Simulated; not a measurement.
# From PBEsol to G0W0: GeH/GeH (chair bilayer)

Wanted: the gap of GeH/GeH (chair bilayer) with a many-body correction, and the time that it takes.

Calculated with an electronic-structure code; PBEsol, then G0W0 on it, plane waves, PAW.

## Step 1: The starting structure

The cell holds 8 atoms: 4 Ge and 4 H. Its edges and angles: a = 4.003 Å, b = 4.003 Å, c = 39.800 Å, α = 90.0°, β = 90.0°, γ = 120.0°. Regions: layer 1 (GeH), 4 atoms (2 Ge and 2 H); layer 2 (GeH), 4 atoms (2 Ge and 2 H). Vacuum lies along c.

Coordinates:

```cif
data_structure
_symmetry_space_group_name_H-M 'P 1'
_symmetry_Int_Tables_number 1
_cell_length_a 4.0028
_cell_length_b 4.0028
_cell_length_c 39.8000
_cell_angle_alpha 90.000
_cell_angle_beta 90.000
_cell_angle_gamma 120.000
_cell_volume 552.26
loop_
_atom_site_label
_atom_site_type_symbol
_atom_site_fract_x
_atom_site_fract_y
_atom_site_fract_z
_atom_site_occupancy
Ge1 Ge 0.33333 0.66667 0.45310 1
Ge2 Ge 0.66667 0.33333 0.43480 1
H3 H 0.33333 0.66667 0.49186 1
H4 H 0.66667 0.33333 0.39594 1
Ge5 Ge 0.33333 0.66667 0.56519 1
Ge6 Ge 0.00000 0.00000 0.54689 1
H7 H 0.33333 0.66667 0.60406 1
H8 H 0.00000 0.00000 0.50810 1
```

The structure was relaxed with PBEsol-D3(BJ). The runs that relaxed it are not among those shown. The Coulomb interaction is cut off across the vacuum.

The logs state that the PAW files were generated under PBE.

## Step 2: The PBEsol band structure

Levels along a band path and on the mesh show where this functional puts the band edges.

This step: DFT, PBEsol, plane waves, PAW; PAW set soft_1.

Input file input.yaml:

```yaml
crystal:
  lattice:
    - [4.0028251011, 0.0, 0.0]
    - [-2.0014125505, 3.4665482244, 0.0]
    - [0.0, 0.0, 39.8]
  atoms:
    - { symbol: Ge, position: [0.3333333333, 0.6666666667, 0.4530991326] }
    - { symbol: Ge, position: [0.6666666667, 0.3333333333, 0.434800514] }
    - { symbol: H, position: [0.3333333333, 0.6666666667, 0.4918624217] }
    - { symbol: H, position: [0.6666666667, 0.3333333333, 0.3959434081] }
    - { symbol: Ge, position: [0.3333333333, 0.6666666667, 0.5651946197] }
    - { symbol: Ge, position: [0.0, 0.0, 0.5468925416] }
    - { symbol: H, position: [0.3333333333, 0.6666666667, 0.6040565919] }
    - { symbol: H, position: [0.0, 0.0, 0.5080985572] }
  periodic: [true, true, false]
kpoints:
  mp_grid: { grid: [6, 6, 1] }
  band_path:
    path:
      - [0, 0, 0]
      - [0.5, 0, 0]
      - [0.3333333333333, 0.3333333333333, 0]
      - [0, 0, 0]
    npoints: 10
hamiltonian:
  xc: pbesol
  pseudopotentials: { kind: paw, paw: { folder: soft_1 }, xc_functional: pbe }
scf:
  occupations: { method: fermi_dirac, width: 0.02 }
  n_extra_bands: 6
output:
  eigenvalues: true
  write_density: true
  write_potential: true
  elf: true
  volumetric_format: npy
```

The run is started by

```
$ dft run input.yaml --threads 4 --pin off --max-ram 17510MiB --backend cpu --events-out ev --progress --plain --runs-dir out
```

Numbers of over 12 decimals in the logs are rounded to 6 here.

Output:

```text
scf.n_extra_bands = 6 over 30 filled bands (N_el = 60.0): the run solves 36 bands
Engine: dft, aarch64-unknown-linux-gnu
Pseudopotentials: kind: paw
Pseudopotential: Ge, paw, valence charge 14, recommended cutoff 420 eV (normal), soft_1/Ge.paw
Pseudopotential: H, paw, valence charge 1, recommended cutoff 420 eV (normal), soft_1/H.paw
Functional definition: PBEsol
  exchange = pbesol_x
  correlation = pbesol_c
Crystal: 8 atoms, lattice volume = 552.264 Å³
Basis set: ecut = 420 eV, 10897 PW (Γ)
Bands: 36, of which v1, the nominal top of the filled ones, is band 30 counted from 1 (29 counted from 0)
Symmetry: 6 space group operations
Space group: P3m1 (ITA 156), of the structure as read, at distance tolerance 8.2e-5 Å
k-points: 7 of 36 (time reversal used)
Non-local potential: Ge, projectors of the file, l = 0: 2, l = 1: 2, l = 2: 3, l = 3: 1
Non-local potential: H, projectors of the file, l = 0: 2, l = 1: 1
PAW form: soft (Blöchl's): semilocal exchange-correlation on the pseudo side does not see the compensation charge
PAW frozen core: Ge, regenerated for the run's functional, and the local potential with it (the file was generated under x = pbe(κ = 0.804, μ = 0.219515), c = pbe(β = 0.066725))
PAW one-centre angular grid: Ge, 590 points (default); XC on 64 Gauss nodes
PAW one-centre angular grid: H, 110 points (default); XC on 64 Gauss nodes
Initial density: superposition of atomic densities (neutral atoms: chi_scale 0, normalization atom)
Initial wavefunctions: pseudopotential atomic-orbital guess
Functional: x = pbesol(κ = 0.804, μ = 0.123457), c = pbesol(β = 0.046)
SCF iter   1: F=—  HF=-17076.490907 eV  |F-HF|=—  |Δ(HF+E_count)|=         —  Δρ=2.64e-2  dr2=3.20e0  ethr=3.10e-3  ⟨swp⟩=10.7  Hψ=1330  notcnv=0
preconditioner: auto → Resta (q_TF=auto, 1.885 Å⁻¹)  ε∞=1.3  [insulator: Δε(μ)=1.165 eV  Ē_g=21.539 eV  σ=0.020 eV  W_gap=1.00  n_scr=64 (ndim 8)  ℏωp=12.2 eV  f_vac=0.737  D(μ)=0.00/eV (n_scr^D=0)  ε∞_Penn≈1.3  vacuum switching on, ρ_ref=3.4e-2 e/Å³]
SCF iter   2: F=—  HF=-17075.715987 eV  |F-HF|=—  |Δ(HF+E_count)|=   7.75e-1  Δρ=1.11e-2  dr2=5.91e-1  ethr=3.10e-3  ⟨swp⟩=3.3  Hψ=411  notcnv=0  defer=10
SCF iter   3: F=—  HF=-17075.652562 eV  |F-HF|=—  |Δ(HF+E_count)|=   6.34e-2  Δρ=3.44e-3  dr2=4.19e-1  ethr=9.84e-4  ⟨swp⟩=4.0  Hψ=429  notcnv=0  defer=10
SCF iter   4: F=—  HF=-17075.572566 eV  |F-HF|=—  |Δ(HF+E_count)|=   8.00e-2  Δρ=1.10e-3  dr2=5.62e-3  ethr=6.99e-4  ⟨swp⟩=4.3  Hψ=402  notcnv=0  defer=10
SCF iter   5: F=—  HF=-17075.572362 eV  |F-HF|=—  |Δ(HF+E_count)|=   2.04e-4  Δρ=3.50e-4  dr2=5.91e-4  ethr=9.36e-6  ⟨swp⟩=3.3  Hψ=435  notcnv=0  defer=10
SCF iter   6: F=—  HF=-17075.572616 eV  |F-HF|=—  |Δ(HF+E_count)|=   2.53e-4  Δρ=1.67e-4  dr2=1.09e-3  ethr=9.85e-7  ⟨swp⟩=3.3  Hψ=503  notcnv=0  defer=10
SCF iter   7: F=—  HF=-17075.572450 eV  |F-HF|=—  |Δ(HF+E_count)|=   1.65e-4  Δρ=4.43e-5  dr2=8.50e-6  ethr=9.85e-7  ⟨swp⟩=2.6  Hψ=328  notcnv=0  defer=10
SCF iter   8: F=—  HF=-17075.572467 eV  |F-HF|=—  |Δ(HF+E_count)|=   1.69e-5  Δρ=1.19e-5  dr2=8.15e-7  ethr=1.42e-8  ⟨swp⟩=3.7  Hψ=564  notcnv=0  defer=10
SCF iter   9: F=-17075.572467 eV  HF=-17075.572467 eV  |F-HF|=5.17e-8  |Δ(HF+E_count)|=   2.33e-7  Δρ=3.94e-6  dr2=6.70e-8  ethr=1.67e-10  ⟨swp⟩=15.4  Hψ=1224  notcnv=0
SCF 1 converged in 9 iterations: F = -17075.572467 eV  dr2 = 6.70e-8
  greatest PAW one-centre occupation: 0.998 electrons in one spin orbital (limit 2), on the Ge atom at site 5 (counted from 0), in its partial waves of l = 2
NSCF: frozen V_eff on 31 k-points
WARN: The output density's exchange-correlation potential varies sharply where the density is thin. Do not read a vacuum level from v_tot or v_xc, or from such a field of the output density. On a cell that repeats whose density bears no net charge and no dipole along the vacuum's axis use v_es (v_loc + v_h of the components); under efield.dipole_correction with no amplitude use v_es + v_field, which holds any externa [...]
SCF converged after 9 iterations
Free energy (F): -17075.572467 eV
Harris-Foulkes:  -17075.572467 eV  (|F-HF|=5.17e-8)
Internal energy: -17075.572467 eV  (E = F + TS)
E sigma→0 (E₀):  -17075.572467 eV
Fermi energy:    -4.281980 eV
--- Per-component energies (eV) ---
  E_band       = -1346.373528
  E_kinetic    = 423.041933
  E_local      = -180285.048740  (includes V_loc(G=0)·N_el)
  E_nonlocal   = 884.015972
  E_hartree    = 89556.326587
  E_xc         = -317.328605
  E_vxc        = -303.588343  (∫ρ·V_xc dr)
  E_paw        = -7896.195708  (= ΣΔE_a)
  E_vpaw       = -1177.448541  (= ΣTr[D̂ρ^β])
  E_aug_tail   = -0.003552  (compensation charges beyond the density's cutoff)
  E_ewald      = 80555.947895
  E_core_change = 3.671751  (= ΣΔE_core)
  E_smearing   = -0.000000  (= −TS)
  E_closure    = 0.000000  (closes the sum)
  Σ components = -17075.572467   (vs F -17075.572467, Δ=0.00e0)
--- Band table (eV; the first three rows and the last of 7) ---
  k-point 0: bands = [... 26 lower, -4.9259, -4.9259, -4.8311, -4.8311, -3.7469, -3.4376, -1.1183 (-1.1183°), -0.7862, ... 2 higher]
  k-point 1: bands = [... 26 lower, -6.9296, -6.3414, -5.4858, -5.3625, -2.4288, -2.3149, -1.1510 (-1.1510°), -0.5977 (-0.5978°), ... 2 higher]
  k-point 2: bands = [... 26 lower, -7.5319, -7.1765, -6.2418, -6.1040, -2.9395, -2.6320, -1.2350, -0.3353 (-0.3353°), ... 2 higher]
  k-point 6: bands = [... 26 lower, -8.3435, -7.8988, -7.7495, -7.5160, -1.2685, -1.0952, -0.8999, 0.2969, ... 2 higher]
  ° read free of the cell's end (the report's vacuum.weakly_bound_levels)
```

Elapsed: 12 s, on 4 threads of Arm Neoverse V1, shared host; peak memory 0.98 GiB.

Reading the cycles: dr2 is the Hartree energy of the density residual (eV), the measure of convergence; HF is the Harris–Foulkes estimate of the energy, which meets the free energy F at convergence.

Numbers from this step:

| Property | Result |
| --- | --- |
| filled bands | 30 |
| gap | 1.084 eV |
| valence top at | Γ |
| conduction bottom at | Γ |
| least direct gap | 1.084 eV |
| cell height | 39.8 Å |
| thickness between outer atoms | 8.283 Å |
| ionisation potential (top face) | 4.800 eV |
| electron affinity (top face) | 3.716 eV |

Over mesh and path the gap is 1.084 eV, direct, at k = Γ. The program's warnings for this run: xc potential rough in thin density.

The electronic bands at the labelled points (eV, zero at the top of the highest nominally filled band):

```
  point  band 27  band 28  band 29  band 30  band 31  band 32  band 33  band 34
      Γ    -0.09    -0.09     0.00     0.00     1.08     1.39     3.71     4.04
halfway    -2.61    -1.98    -1.07    -0.94     2.16     2.39     3.76     4.57
      M    -2.87    -2.62    -1.70    -1.56     1.74     1.96     3.33     3.98
halfway    -2.94    -2.89    -2.55    -2.38     3.26     3.42     3.84     3.94
      K    -3.51    -3.07    -2.92    -2.68     3.56     3.74     3.93     5.13
halfway    -2.69    -2.31    -1.74    -1.52     3.65     3.68     3.73     3.85
      Γ    -0.09    -0.09     0.00     0.00     1.08     1.39     3.71     4.04
```

Valence density in the ca plane at fractional y = 0.667, with atoms of Ge and H within 0.2 Å of it. It is the smooth field of the valence electrons, not physical close to the nuclei.

Ten steps, logarithmic in the rise over the least value, from '0' (0 e/Å³) to '9' (30 e/Å³), each cell a mean:
```
00000000000000000000000011100000000011100000
00000000000000000000000011100000000011100000
00000000000000000000000011100000000011100000
00000000000000000000000011110000000011110000
00000000000000000000000011211100000011221100
00000000000000000000000013542111000012553211
00000000000000000000000126984232100015995233
00000000000000000000000126994233100025996233
00000000000000000000000114652221000013563221
00000000000000000000000012221100000011221100
00000000000000000000000011110000000011110000
```
Columns run along c (16.0 Å, from fractional 0.21 to 0.62 of the cell), rows up along a (4.0 Å). Atoms in or near the plane, at fractional coordinates: Ge at (0.45, 0.33), H at (0.49, 0.33), Ge at (0.57, 0.33), H at (0.60, 0.33).

ELF in the ca plane at fractional y = 0.667, with atoms of Ge and H within 0.2 Å of it. It is the smooth field of the valence electrons, not physical close to the nuclei.

Values in units of 1e-1, 6 rows by 16 columns, each cell a mean:
```
0.0 0.0 0.0 0.0 0.0 0.4 4.6 4.8 3.5 5.1 1.5 1.0 2.8 4.7 3.6 0.4
0.0 0.0 0.0 0.0 0.0 0.3 3.5 3.8 3.6 5.6 1.8 0.7 2.4 5.2 4.1 1.0
0.0 0.0 0.0 0.0 0.0 0.0 0.3 0.6 4.1 5.3 4.6 4.3 1.5 5.7 4.4 6.9
0.0 0.0 0.0 0.0 0.0 0.0 0.0 0.3 3.7 3.0 5.6 9.4 1.9 3.6 3.1 9.3
0.0 0.0 0.0 0.0 0.0 0.0 0.0 0.3 3.8 3.0 5.7 8.8 1.7 4.1 3.0 9.1
0.0 0.0 0.0 0.0 0.0 0.1 0.7 1.2 4.1 6.0 3.7 2.3 1.5 6.1 4.7 5.0
```
Columns run along c (16.0 Å, from fractional 0.21 to 0.62 of the cell), rows up along a (4.0 Å). Atoms in or near the plane, at fractional coordinates: Ge at (0.45, 0.33), H at (0.49, 0.33), Ge at (0.57, 0.33), H at (0.60, 0.33).

## Step 3: One-shot GW

G0W0 replaces the xc potential by a self-energy built once from the orbitals of the start. Levels are corrected in the window of bands that the input names, at points of the mesh.

This step: G0W0 on PBEsol, plane waves, PAW; PAW set soft_1.

input.yaml, the sections that differ from step 2:

```yaml
kpoints:
  mp_grid: { grid: [6, 6, 1] }
scf:
  occupations: { method: fixed }
  convergence: { dr2_threshold: 1.0e-10 }
gw:
  n_empty_bands: 511
  ecut_chi: 55.0
  qp_bands: [v2, c2]
  qp_kpoints: band_edges
  screening: { model: contour_deformation }
# crystal, hamiltonian: as in step 2
# output: removed
```

Output:

```text
[...]
Crystal: 8 atoms, lattice volume = 552.264 Å³
Basis set: ecut = 420 eV, 10897 PW (Γ)
Bands: 38, of which v1, the nominal top of the filled ones, is band 30 counted from 1 (29 counted from 0)
Symmetry: 6 space group operations
[...]
k-points: 7 of 36 (time reversal used)
[...]
SCF iter   1: F=—  HF=-17076.487722 eV  |F-HF|=—  |Δ(HF+E_count)|=         —  Δρ=2.63e-2  dr2=3.18e0  ethr=3.10e-3  ⟨swp⟩=6.4  Hψ=1038  notcnv=0  defer=38
[...]
SCF iter  12: F=-17075.572467 eV  HF=-17075.572467 eV  |F-HF|=2.58e-10  |Δ(HF+E_count)|=  2.91e-10  Δρ=7.30e-8  dr2=3.80e-11  ethr=1.00e-12  ⟨swp⟩=20.6  Hψ=1517  notcnv=0
SCF 1 converged in 12 iterations: F = -17075.572467 eV  dr2 = 3.80e-11
[...]
NSCF: frozen V_eff on 7 k-points
G₀W₀ screening: q 1/7
[... further progress lines ...]
SCF converged after 12 iterations
Free energy (F): -17075.572467 eV
[...]
Internal energy: -17075.572467 eV  (E = F + TS)
E sigma→0 (E₀):  -17075.572467 eV
Fermi energy:    -4.831066 eV
[...]
--- Band table (eV; the first three rows and the last of 7) ---
  k-point 0: bands = [... 26 lower, -4.9259, -4.9259, -4.8311, -4.8311, -3.7469, -3.4376, -1.1183 (-1.1183°), -0.7862, ... 4 higher]
  k-point 1: bands = [... 26 lower, -6.9296, -6.3414, -5.4858, -5.3625, -2.4288, -2.3149, -1.1510 (-1.1510°), -0.5977 (-0.5977°), ... 4 higher]
  k-point 2: bands = [... 26 lower, -7.5319, -7.1765, -6.2418, -6.1040, -2.9394, -2.6320, -1.2350, -0.3352 (-0.3352°), ... 4 higher]
  k-point 6: bands = [... 26 lower, -8.3435, -7.8988, -7.7495, -7.5159, -1.2684, -1.0952, -0.8999, 0.2969, ... 4 higher]
  ° read free of the cell's end (the report's vacuum.weakly_bound_levels)
--- G₀W₀: contour deformation, 6 samples at zero and on the imaginary axis and 2 off it, 36 q-points, 511 empty bands' worth ---
  eigenvalues of the whole cell's RPA ε∞ on this k-mesh (on a slab, of 1 + 4πα/V) = 1.1780, 5.8045, 5.8045; static W/v taken at q = 0 is 0.378523
  gw.qp_kpoints: band_edges: 4 of 7 stored k-points solved, in 1 pass; an edge of the gap read off the rows below is read off those points alone
    valence top: of the k-points left out ik 4 came nearest to being solved in a further pass, in band 30 (counted from 1, as in the quasiparticle table): it holds the edge there only if its correction is more favourable than any solved in that band by at least 1.519 eV; those differ by 0.100 eV
    conduction bottom: of the k-points left out ik 5 came nearest to being solved in a further pass, in band 31 (counted from 1, as in the quasiparticle table): it holds the edge there only if its correction is more favourable than any solved in that band by at least 1.983 eV; those differ by 0.210 eV
    ik  band        ε_KS         Σx   Σc(E_QP)       V_xc       Z   E_QP_lin       E_QP  E_QP is
     0    29     -4.8311   -15.4773     1.0581   -14.1647  0.7181    -5.0896    -5.0855  root
     0    30     -4.8311   -15.4773     1.0581   -14.1647  0.7181    -5.0896    -5.0855  root
     0    31     -3.7469   -10.7969    -3.1063   -14.6237  0.7273    -2.9759    -3.0265  root
     0    32     -3.4376   -10.1828    -3.1003   -13.9075  0.7217    -2.7761    -2.8132  root
     1    29     -5.4858   -15.1717     1.2313   -13.6446  0.7121    -5.7873    -5.7815  root
     1    30     -5.3625   -15.2688     1.2060   -13.7757  0.7137    -5.6548    -5.6495  root
     1    31     -2.4288    -9.0543    -3.4465   -13.1030  0.7210    -1.7962    -1.8266  root
     1    32     -2.3149    -8.7086    -3.4423   -12.7151  0.7206    -1.7239    -1.7507  root
     2    29     -6.2418   -15.1125     1.5498   -13.2157  0.7039    -6.5972    -6.5887  root
     2    30     -6.1040   -15.2180     1.5154   -13.3656  0.7062    -6.4487    -6.4410  root
     2    31     -2.9394    -7.9973    -3.3925   -11.9008  0.7275    -2.4092    -2.4285  root
     2    32     -2.6320    -8.0387    -3.4473   -11.9769  0.7219    -2.1210    -2.1410  root
     3    29     -6.5337   -15.1191     1.6785   -13.0763  0.7014    -6.9080    -6.8980  root
     3    30     -6.3930   -15.2246     1.6419   -13.2282  0.7035    -6.7564    -6.7476  root
     3    31     -3.0916    -8.1974    -3.3694   -12.0797  0.7267    -2.5591    -2.5787  root
     3    32     -2.8704    -7.8603    -3.4025   -11.7275  0.7247    -2.3891    -2.4057  root
```

Wall time 9.6 min (4 threads); peak memory 7.1 GiB.

This step gave:

- bands summed: 541
- plane waves in the screening matrix: 559
- q-points in the mesh: 36
- G0W0 gap over the corrected points: 2.059 eV
- k of the valence top: 0, 0, 0
- k of the conduction bottom: 0, 0, 0
- starting gap on the mesh: 1.084 eV
- Z at the valence top: 0.7181
- Z at the conduction bottom: 0.7273
- least direct G0W0 gap over the corrected points: 2.059 eV

Over 4 of 7 irreducible mesh points the G0W0 gap is 2.059 eV, direct, at k = Γ. The PBEsol gap of this run on the mesh is 1.084 eV. The two states that bound the G0W0 gap lie that far apart at the start, so the correction of the gap is 2.059 − 1.084 = +0.975 eV.

Labels follow the order of the start: v1 is the top filled band, c1 the lowest empty one; levels that stay degenerate share a row, the window can cut a multiplet, doubted levels are not marked in this list, bands outside the window were not corrected, and the list may be a part of the corrected levels. The levels before and after the correction (eV, zero at the valence-band top of each column):

```
           conduction bottom  valence top
Kohn-Sham               1.08         0.00
     G0W0               2.06         0.00
```

```
             level  occupation  energy (eV)
Kohn-Sham  Γ v2-v1           2        0.000
Kohn-Sham     Γ c1           0        1.084
Kohn-Sham     Γ c2           0        1.393
     G0W0  Γ v2-v1           2        0.000
     G0W0     Γ c1           0        2.059
     G0W0     Γ c2           0        2.272
```

The parts of the quasiparticle energy for the two states that bound the G0W0 gap, in eV on the run's own scale (QP = start + Σx + Σc − Vxc, with Σc at the quasiparticle energy):

```
             edge  k  band   start       Σx      Σc      Vxc      Z      QP
      valence top  Γ    29  −4.831  −15.477   1.058  −14.165  0.718  −5.085
conduction bottom  Γ    31  −3.747  −10.797  −3.106  −14.624  0.727  −3.026
```

(Continued in part 2 of 2.)

[Paths, hosts, dates, memory and timing lines, banners, echoed tables and standing remarks are left out of the program output.]

[Logs are printed without paths, hosts, clocks, repeated set-up lines and the standing remarks that a program may print on its own settings, such as how far it seeks lower states.]

[Runs of the session that timed out or met a known fault of the program may be left out.]

[Cells called generated may have been cut or substituted from an entry of the Crystallography Open Database or the Materials Project.]

[Hosts, paths, dates, database ids (printed as entryN), source tags and the programs' standing remarks are cut or masked in the printed files.]
